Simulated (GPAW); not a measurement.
# A GW run on SbAs (buckled honeycomb monolayer) in GPAW, with inputs changed

Aim: change inputs of a GW run on SbAs (buckled honeycomb monolayer) and see what moves.

Main program and level: GPAW 26.7.0; PBE and many-body steps on it, plane waves.

## (1) Set-up

The cell holds 2 atoms: 1 As and 1 Sb. Its edges and angles: a = 3.859 Å, b = 3.859 Å, c = 12.400 Å, α = 90.0°, β = 90.0°, γ = 120.0°. Vacuum lies along c.

As a file:

```cif
data_structure
_symmetry_space_group_name_H-M 'P 1'
_symmetry_Int_Tables_number 1
_cell_length_a 3.8594
_cell_length_b 3.8594
_cell_length_c 12.4000
_cell_angle_alpha 90.000
_cell_angle_beta 90.000
_cell_angle_gamma 120.000
_cell_volume 159.95
loop_
_atom_site_label
_atom_site_type_symbol
_atom_site_fract_x
_atom_site_fract_y
_atom_site_fract_z
_atom_site_occupancy
As1 As 0.33333 0.66667 0.43903 1
Sb2 Sb 0.66667 0.33333 0.56096 1
```

The structure was relaxed with PBE. The runs that relaxed it are not among those shown. Spin-orbit coupling is left out unless a step names it.

## (2) Base

This step: GPAW 26.7.0; G0W0 on PBE, plane waves, PAW.

G0W0 replaces the xc potential by the self-energy, built once from these orbitals. Only a window of levels is corrected, while the sums run over the empty bands that the input names.

run.py reads:

```python
import json
import numpy as np
from gpaw.mpi import world
from gpaw.response.g0w0 import G0W0

gw = G0W0('full.gpw',
    filename='gw',
    kpts=[0, 3],
    bands=(8, 12),
    ecut=24,
    nbands=42,
    truncation='2D',
    integrate_gamma='sphere',
    q0_correction=True,
    frequencies={'type': 'nonlinear', 'domega0': 0.15, 'omega2': 15.0},
    eta=0.1,
    nblocksmax=True)
gw.calculate()
res = {mode: {k: v for k, v in r.items() if k != 'sigma_eskwn'}
       for mode, r in gw.all_results.items()}

if world.rank == 0:
    with open('result.json', 'w') as f:
        json.dump(res, f, default=lambda x: x.tolist())
```

Run with:

```sh
$ mpirun -n 4 gpaw python run.py
```

Numbers of over 12 decimals in the logs are rounded to 6 here.

The program printed:

```text
Using integrator: PointIntegrator
NonLinearFrequencyDescriptor(from 0.000 to 49.146 eV, 140 points)
Nonperiodic BCs:  [False False  True]
Using integrator: PointIntegrator
NonLinearFrequencyDescriptor(from 0.000 to 49.146 eV, 140 points)
Nonperiodic BCs:  [False False  True]
Applying analytical 2D correction to W:
    Evaluating Gamma point contribution to W on a 21x21x1 grid
  ___  _ _ _
 |   || | | |
 | | || | | |
 |__ ||_____|
 |___|

BZ k-points: Symmetries present (total): 6

  [... matrices ...]
36 k-points: 6 x 6 x 1 Monkhorst-Pack grid + [1/12,1/12,0.000000]
7 k-points in the irreducible part of the Brillouin zone
       k-points in crystal coordinates                weights
   0:     0.00000000    0.00000000    0.00000000          1/36
   1:     0.16666667    0.00000000    0.00000000          6/36
   2:     0.33333333   -0.16666667    0.00000000          6/36
   3:     0.33333333    0.00000000    0.00000000          6/36
   4:     0.33333333    0.33333333    0.00000000          2/36
   5:     0.50000000    0.33333333    0.00000000         12/36
   6:     0.50000000    0.50000000    0.00000000          3/36

Distributing spins, k-points and bands (1 x 2 x 4) over 1 process
Number of blocks: 4

Quasi particle states:
k-points (IBZ indices): [0, 3]
Band range: (8, 12)
  [... matrices ...]
Computational parameters:
Plane wave cut-off: 24 eV
Number of bands: 42
Coulomb cutoff: 2D
Broadening: 0.1 eV

fxc modes: GW
Kernel: RPA
Using full-frequency real axis integration
Summing all q:

Calculating screened Coulomb potential
2D Coulomb truncation
NonLinearFrequencyDescriptor(from 0.000 to 49.146 eV, 140 points)
Removing empty qpoint cache files...

Calculating chi0 body with:
    Ground state adapter containing:
    Number of spins: 1
    Number of kpoints: 36
    Number of irreducible kpoints: 7
    Number of completely occupied states: 10
    Number of partially occupied states: 10
    Occupied states memory: 3.84521484375 M / cpu

    Linear response parametrization:
    q_c: [1.3877787807814457e-17, 1.3877787807814457e-17, 0.0]
    Number of frequency points: 140
    Planewave cutoff: 24.0
    Number of bands: 42
    Number of planewaves: 51
    Broadening (eta): 0.1
    comm.size: 4
    kncomm.size: 1
    blockcomm.size: 4

    Memory estimate of potentially large arrays:
        chi0_wGG: 1.389084 M / cpu
Integrating chi0 body.

Symmetries of q_c:
    Direct symmetries (Uq -> q): 6
    Indirect symmetries (TUq -> q): 6
In total 12 allowed symmetries.

  [... matrices ...]
7 groups of equivalent kpoints. 80.555556% reduction.

Integral kind: spectral function
Integrating chi0 head and wings.

Symmetries of q_c:
    Direct symmetries (Uq -> q): 6
    Indirect symmetries (TUq -> q): 6
In total 12 allowed symmetries.

  [... matrices ...]
7 groups of equivalent kpoints. 80.555556% reduction.

Integral kind: spectral function wings

Calculating chi0 body with:
    Ground state adapter containing:
    Number of spins: 1
    Number of kpoints: 36
    Number of irreducible kpoints: 7
    Number of completely occupied states: 10
    Number of partially occupied states: 10
[... the further q-points ...]

Results:
f:      Occupation numbers
eps:     KS-eigenvalues [eV]
vxc:     KS vxc [eV]
exx:     Exact exchange [eV]
sigma:   Self-energies [eV]
dsigma:  Self-energy derivatives
Z:       Renormalization factors
qp:      QP-energies [eV]

k-point 0 (0): (0.000, 0.000, 0.000)                GW
band       f     eps     vxc     exx   sigma  dsigma       Z      qp
                                                                   GW
   8   1.000  -1.532 -14.326 -15.514   1.436  -0.352   0.739  -1.349
   9   1.000  -1.532 -14.326 -15.514   1.436  -0.352   0.739  -1.349
  10   0.000   0.213 -12.950  -9.194  -2.175  -0.326   0.754   1.405
  11   0.000   1.790 -13.476  -9.219  -2.435  -0.390   0.720   3.102

k-point 1 (3): (0.333, 0.000, 0.000)                GW
band       f     eps     vxc     exx   sigma  dsigma       Z      qp
                                                                   GW
   8   1.000  -2.877 -13.516 -15.352   1.846  -0.369   0.730  -2.869
   9   1.000  -2.258 -12.713 -14.467   1.637  -0.383   0.723  -2.343
  10   0.000  -0.041 -11.168  -7.898  -2.045  -0.332   0.751   0.879
  11   0.000   1.977 -11.029  -6.981  -2.676  -0.369   0.730   2.979
```

Wall time 17 s (4 MPI ranks of Arm Neoverse V1, shared host); peak memory 1.5 GiB; 67 s of CPU time.

This step gave:

| Property | Result |
| --- | --- |
| G0W0 gap on the points computed | 2.228 eV |
| least direct G0W0 gap on the computed points | 2.754 eV |
| Z at the valence top | 0.7394 |
| Z at the conduction bottom | 0.7506 |
| starting gap on the mesh | 1.491 eV |
| k of the valence top | 0, 0, 0 |
| k of the conduction bottom | 0.3333, 0, 0 |

The gap on the mesh goes from 1.49 eV to 2.23 eV, a correction of +0.74 eV.

## (3) Bands and relbands together

Edit run.py of step 2 so:

```diff
@@ -9,4 +9,4 @@
     bands=(8, 12),
-    ecut=24,
-    nbands=42,
+    ecut=32,
+    nbands=65,
     truncation='2D',
@@ -16,3 +16,4 @@
     eta=0.1,
-    nblocksmax=True)
+    nblocksmax=True,
+    relbands=(-1, 1))
 gw.calculate()
```

Run with:

```sh
$ mpirun -n 4 gpaw python run.py
```

The program printed:

```text
Using integrator: PointIntegrator
NonLinearFrequencyDescriptor(from 0.000 to 58.382 eV, 150 points)
Nonperiodic BCs:  [False False  True]
Using integrator: PointIntegrator
NonLinearFrequencyDescriptor(from 0.000 to 58.382 eV, 150 points)
Nonperiodic BCs:  [False False  True]

--- the script ended with ---
ValueError: Use bands or relbands!
```

It took 13 s on 4 MPI ranks; peak memory 0.68 GiB.

The run stopped with an error after 13 s.

The program's words: ValueError: Use bands or relbands!

The fault put into this input: bands and relbands together.

## (4) The runs together

Times are wall times on 4 MPI ranks of Arm Neoverse V1, shared host, good to a factor of about two.

| run | mesh | bands | screening cutoff (eV) | DFT gap (eV) | gap on the mesh (eV) | direct (eV) | time |
| --- | --- | --- | --- | --- | --- | --- | --- |
| base | 6×6×1 | 42 | 24 | 1.491 | 2.228 | 2.754 | 17 s |

## (5) Outcome

| Property | Result |
| --- | --- |
| base | 2.228 eV |
| known limits | not at the basis limit; no spin-orbit coupling |

**Reading.** Bands and cutoff are finite, so the gap is not at the basis limit. The miss can reach some tenths of an eV and take either sign; the mesh is an error of its own. These stock PAW sets were not made for GW; the filled d or f shell of As lies in the frozen core, which bears on start and correction. In the G0W0 run levels were corrected at 2 k points alone, so a gap called «on the mesh» is the least over those, and an edge elsewhere would be missed. Mesh or cutoff lie under what a gap needs, so these runs test behaviour and cost; their gaps are not to be quoted. The many-body steps are scalar-relativistic: spin-orbit coupling is not in them.

[Paths, hosts, dates, memory and timing lines, banners, echoed tables and standing remarks are left out of the program output.]

[Logs are printed without paths, hosts, clocks, repeated set-up lines and the standing remarks that a program may print on its own settings, such as how far it seeks lower states.]

[Runs of the session that timed out or met a known fault of the program may be left out.]

[Hosts, paths, dates, database ids (printed as entryN), source tags and the programs' standing remarks are cut or masked in the printed files.]
